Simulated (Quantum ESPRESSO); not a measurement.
# 1T-PtTe2, 2 layers, AA stacking: a series in the field along the normal, part 2 of 4

Aim: how the results for 1T-PtTe2, 2 layers, AA stacking change with the field along the normal.

Quantum ESPRESSO 7.5; plane-wave DFT, PBE, GBRV ultrasoft pseudopotentials.

So far. Step 2 (Variable-cell relaxation of the reference):  The last row is no step: it is a fresh SCF in the final cell with a new plane-wave basis, -0 meV from the row before.

## 3. SCF with pw.x, 0 V/Å

The self-consistent run of this member.

Level of this step: plane-wave DFT, PBE, GBRV ultrasoft pseudopotentials (Quantum ESPRESSO 7.5).

The input, m0.scf.in:

```
&control
  prefix = 'm0.scf'
  outdir = './out'
  pseudo_dir = './pseudo'
  calculation = 'scf'
  tprnfor = .true.
  tefield = .true.
  dipfield = .true.
/
&system
  ibrav = 0
  nat = 6
  ntyp = 2
  ecutwfc = 40
  ecutrho = 200
  occupations = 'smearing'
  smearing = 'fd'
  degauss = 0.002
  edir = 3
  emaxpos = 0.97
  eopreg = 0.04
  eamp = 0.0
  nbnd = 34
/
&electrons
  conv_thr = 1e-09
  mixing_beta = 0.4
  electron_maxstep = 120
  mixing_mode = 'plain'
/
ATOMIC_SPECIES
  Te  127.6000  te_pbe_v1.uspp.F.UPF
  Pt  195.0840  pt_pbe_v1.4.uspp.F.UPF
CELL_PARAMETERS angstrom
  4.02485316100000 0.00000000000000 0.00000000000000
  -2.01242658100000 3.48562508400000 0.00000000000000
  0.00000000000000 0.00000000000000 25.09665355100000
ATOMIC_POSITIONS crystal
  Te  0.666666666700 0.333333333300 0.341041428700
  Pt  0.000000000000 0.000000000000 0.397488447000
  Te  0.333333333300 0.666666666700 0.451931392900
  Te  0.666666666700 0.333333333300 0.548068607100
  Pt  0.000000000000 0.000000000000 0.602511553000
  Te  0.333333333300 0.666666666700 0.658958571300
K_POINTS automatic
  6 6 1 0 0 0
```

On the command line:

```
> OMP_NUM_THREADS=1 mpirun -n 4 pw.x -nk 2 -in m0.scf.in > m0.scf.out
```

What it wrote:

```text
[banner, memory and clock lines left out]
Program PWSCF v.7.5 starts
[citation notice left out]

[...]
bravais-lattice index     =            0
     lattice parameter (alat)  =       7.6059  a.u.
     unit-cell volume          =    2375.9819 (a.u.)^3
     number of atoms/cell      =            6
     number of atomic types    =            2
     number of electrons       =        56.00
     number of Kohn-Sham states=           34
     kinetic-energy cutoff     =      40.0000  Ry
     charge density cutoff     =     200.0000  Ry
     scf convergence threshold =      1.0E-09
     mixing beta               =       0.4000
     number of iterations used =            8  plain     mixing
     Exchange-correlation=  SLA  PW   PBX  PBC
                           (   1   4   3   4   0   0   0)

[...]
PseudoPot. # 1 for Te read from file:
     ./pseudo/te_pbe_v1.uspp.F.UPF
     Pseudo is Ultrasoft + core correction, Zval =  6.0
     Generated by new atomic code, or converted to UPF format
     Using radial grid of  891 points,  5 beta functions with:
                l(1) =   0
                l(2) =   0
                l(3) =   1
                l(4) =   1
                l(5) =   2
     Q(r) pseudized with  6 coefficients,  rinner =    1.800   1.800   1.800
                                                       1.800   1.800

     PseudoPot. # 2 for Pt read from file:
     ./pseudo/pt_pbe_v1.4.uspp.F.UPF
     Pseudo is Ultrasoft + core correction, Zval = 16.0
     Generated by new atomic code, or converted to UPF format
     Using radial grid of  985 points,  6 beta functions with:
                l(1) =   0
                l(2) =   0
                l(3) =   1
                l(4) =   1
                l(5) =   2
                l(6) =   2
     Q(r) pseudized with  8 coefficients,  rinner =    1.300   1.300   1.300
                                                       1.300   1.300

     atomic species   valence    mass     pseudopotential
     Te                6.00   127.60000     Te( 1.00)
     Pt               16.00   195.08400     Pt( 1.00)

     No symmetry found

[...]
number of k points=    20  Fermi-Dirac smearing, width (Ry)=  0.0020
[...]
Dense  grid:   113529 G-vectors     FFT dimensions: (  36,  36, 216)

     Smooth grid:    81395 G-vectors     FFT dimensions: (  32,  32, 192)

     Initial potential from superposition of free atoms

     starting charge      54.9991, renormalised to      56.0000

     negative rho (up, down):  3.659E-01 0.000E+00

     Adding external electric field

     Computed dipole along edir(3) :
        Dipole                0.0000 Ry au,          0.0000 Debye
        Dipole field          0.0000 Ry au,

        Potential amp.       -0.0000 Ry
        Total length         45.5288 bohr

     Starting wfcs are   40 randomized atomic wfcs

     per-process dynamical memory:    72.1 Mb

     Self-consistent Calculation

     iteration #  1     ecut=    40.00 Ry     beta= 0.40
     Davidson diagonalization with overlap
     ethr =  1.00E-02,  avg # of iterations =  3.0

     negative rho (up, down):  3.445E-01 0.000E+00

     Adding external electric field

     Computed dipole along edir(3) :
        Dipole               -0.0001 Ry au,         -0.0001 Debye
        Dipole field         -0.0000 Ry au,

        Potential amp.        0.0000 Ry
        Total length         45.5288 bohr

     total energy              =    -526.19342157 Ry
     estimated scf accuracy    <       3.50957589 Ry

     iteration #  2     ecut=    40.00 Ry     beta= 0.40
[...]
negative rho (up, down):  3.485E-01 0.000E+00

[...]
Dipole                0.0003 Ry au,          0.0008 Debye
[...]
total energy              =    -527.16475117 Ry
     estimated scf accuracy    <       2.87899790 Ry

     iteration #  3     ecut=    40.00 Ry     beta= 0.40
[...]
negative rho (up, down):  3.482E-01 0.000E+00

[...]
Dipole               -0.0012 Ry au,         -0.0032 Debye
[...]
total energy              =    -527.45548256 Ry
     estimated scf accuracy    <       0.61825944 Ry

     iteration #  4     ecut=    40.00 Ry     beta= 0.40
[...]
negative rho (up, down):  3.454E-01 0.000E+00

[...]
Dipole                0.0157 Ry au,          0.0399 Debye
[...]
total energy              =    -527.52129109 Ry
     estimated scf accuracy    <       0.07744409 Ry

     iteration #  5     ecut=    40.00 Ry     beta= 0.40
[...]
negative rho (up, down):  3.439E-01 0.000E+00

[...]
Dipole               -0.1892 Ry au,         -0.4809 Debye
[...]
total energy              =    -527.52788606 Ry
     estimated scf accuracy    <       0.01622022 Ry

     iteration #  6     ecut=    40.00 Ry     beta= 0.40
[...]
negative rho (up, down):  3.431E-01 0.000E+00

[...]
Dipole                0.0003 Ry au,          0.0007 Debye
[...]
total energy              =    -527.51614260 Ry
     estimated scf accuracy    <       0.46538274 Ry

[...]
iteration # 12     ecut=    40.00 Ry     beta= 0.40
[...]
negative rho (up, down):  3.435E-01 0.000E+00

[...]
Dipole               -0.0001 Ry au,         -0.0001 Debye
[...]
total energy              =    -527.53114737 Ry
     estimated scf accuracy    <       0.00000014 Ry

     iteration # 13     ecut=    40.00 Ry     beta= 0.40
[...]
negative rho (up, down):  3.435E-01 0.000E+00

[...]
Dipole                0.0000 Ry au,          0.0000 Debye
[...]
total energy              =    -527.53114742 Ry
     estimated scf accuracy    <       0.00000004 Ry

     iteration # 14     ecut=    40.00 Ry     beta= 0.40
[...]
negative rho (up, down):  3.435E-01 0.000E+00

[...]
Dipole               -0.0000 Ry au,         -0.0000 Debye
[...]
total energy              =    -527.53114743 Ry
     estimated scf accuracy    <          2.6E-09 Ry

     iteration # 15     ecut=    40.00 Ry     beta= 0.40
[...]
negative rho (up, down):  3.435E-01 0.000E+00

[...]
Dipole                0.0001 Ry au,          0.0003 Debye
[...]
End of self-consistent calculation

          k = 0.0000 0.0000 0.0000 ( 10217 PWs)   bands (ev):

   -51.3586 -51.3586 -51.3586 -51.3586 -51.3103 -51.3102 -11.7241 -11.0530
    -9.7637  -8.8865  -4.0844  -3.4527  -3.4527  -3.3997  -3.3997  -2.8612
    -1.6429  -1.6429  -1.6200  -1.6200  -0.5311  -0.0864   0.4966   1.1629
     1.1629   1.6210   1.6210   2.4448   3.4406   3.4406   4.1222   4.1222
     5.1601   5.4808

          k = 0.0000 0.1925 0.0000 ( 10177 PWs)   bands (ev):

   -51.3596 -51.3596 -51.3589 -51.3588 -51.3101 -51.3101 -11.4403 -10.7718
    -9.6723  -8.9505  -4.0185  -3.5081  -3.3427  -3.3353  -3.2497  -2.6304
    -2.0528  -1.8913  -1.7841  -1.7138  -0.9234  -0.7516   0.4937   0.7451
     0.8554   1.1700   1.4058   1.7073   2.7549   3.1027   3.4711   3.9682
     5.7109   5.9919

[...]
the Fermi energy is     2.1582 ev

!    total energy              =    -527.53114743 Ry
     estimated scf accuracy    <          8.8E-10 Ry
     smearing contrib. (-TS)   =      -0.00025540 Ry
     internal energy E=F+TS    =    -527.53089202 Ry

     The total energy is F=E-TS. E is the sum of the following terms:
     one-electron contribution =   -2533.63571984 Ry
     hartree contribution      =    1278.42688967 Ry
     xc contribution           =    -171.63915873 Ry
     ewald contribution        =     899.31709688 Ry
     electric field correction =       0.00000000 Ry

     convergence has been achieved in  15 iterations

     negative rho (up, down):  3.435E-01 0.000E+00

     Forces acting on atoms (cartesian axes, Ry/au):

     atom    1 type  1   force =    -0.00000003   -0.00000002   -0.00344027
     atom    2 type  2   force =     0.00000005   -0.00000007   -0.00375443
     atom    3 type  1   force =    -0.00000002   -0.00000004   -0.00002572
     atom    4 type  1   force =    -0.00000002   -0.00000006    0.00002909
     atom    5 type  2   force =     0.00000002    0.00000024    0.00375000
     atom    6 type  1   force =    -0.00000001   -0.00000005    0.00344133

     Total force =     0.007200     Total SCF correction =     0.000064

[...]
```

It took 36 s on 4 MPI ranks of Arm Neoverse V2, shared host; peak memory 0.73 GiB; 2.4 min of CPU time.

This step gave:

- free energy: -7177.4269 eV
- energy at zero smearing: -7177.4252 eV
- Fermi energy: 2.158 eV
- dipole along the normal: 6.25e-5 e·Å
- valence top, on the run's zero: 2.445 eV
- conduction bottom, on the run's zero: 2.188 eV

By band count these two levels touch or overlap: there is no gap, and they are no band edges.

## 4. Electrostatic potential, 0 V/Å

plot_num = 11 writes the bare and Hartree potential, from which vacuum levels or, in a crystal, the mean potential are read.

The input, m0.pot.in:

```
&inputpp
  prefix = 'm0.scf'
  outdir = './out'
  filplot = 'm0.pot.dat'
  plot_num = 11
/
```

On the command line:

```
> OMP_NUM_THREADS=1 mpirun -n 4 pp.x -in m0.pot.in > m0.pot.out
```

What it wrote:

```text
[banner, memory and clock lines left out]
Program POST-PROC v.7.5 starts

          URL

     ./out/m0.scf.save/

     IMPORTANT: XC functional enforced from input :
     Exchange-correlation= PBE
                           (   1   4   3   4   0   0   0)
     Any further DFT definition will be discarded
     Please, verify this is what you really want

     negative rho (up, down):  3.435E-01 0.000E+00

     Adding external electric field

     Computed dipole along edir(3) :
        Dipole                0.0001 Ry au,          0.0003 Debye
        Dipole field          0.0000 Ry au,

        Potential amp.       -0.0001 Ry
        Total length         45.5288 bohr

     Calling punch_plot, plot_num =  11

     Adding external electric field

     Computed dipole along edir(3) :
        Dipole                0.0001 Ry au,          0.0003 Debye
        Dipole field          0.0000 Ry au,

        Potential amp.       -0.0001 Ry
        Total length         45.5288 bohr

     Writing data to file  m0.pot.dat
     Message from routine chdens:
     namelist plot not found or invalid, exiting
```

It took 0.98 s on 4 MPI ranks; peak memory 0.12 GiB; 3.6 s of CPU time.

Numbers from this step:

| Item | Value |
| --- | --- |
| work function of the upper face | 4.265 eV |
| slope of the potential above | 1.27e-4 eV/Å |
| upper vacuum line continued to the top atoms, over the Fermi level | 4.264 eV |
| work function of the lower face | 4.265 eV |
| slope of the potential below | -9.29e-5 eV/Å |
| lower vacuum line continued to the bottom atoms, over the Fermi level | 4.265 eV |

The potential energy, planar mean oscillates, so the rows of the table below give means over windows of 2.79 Å about each position, cut where the curve ends. Its maxima inside the range that stand out by 2 % of the span (Å: eV): 8.6: 16.7, 11.4: 16.5, 13.7: 16.5, 16.5: 16.7. Its minima: 7.7: 1.08, 10.0: -12.0, 12.8: 0.104, 15.1: -12.0, 17.4: 1.08.

Electrostatic potential energy of an electron, with the sawtooth; zero at the Fermi level. The potential energy, planar mean by z; means over each step:

```tsv
z (Å)	potential energy, planar mean (eV)
1.40	4.27
4.19	4.26
6.98	4.56
9.77	0.291
12.56	7.99
15.35	0.294
18.14	4.51
20.93	4.26
23.72	4.26
```

(Part 2 of 4 ends here.)

[Logs are printed without paths, hosts, clocks, repeated set-up lines and the standing remarks that a program may print on its own settings, such as how far it seeks lower states.]

[Hosts, paths, dates, database ids (printed as entryN), source tags and the programs' standing remarks are cut or masked in the printed files.]

[Maps of the electrostatic potential energy from the unnamed code leave out the sawtooth potential of an applied field or a dipole correction, so their vacuum need not be flat; planar profiles and work functions include it.]
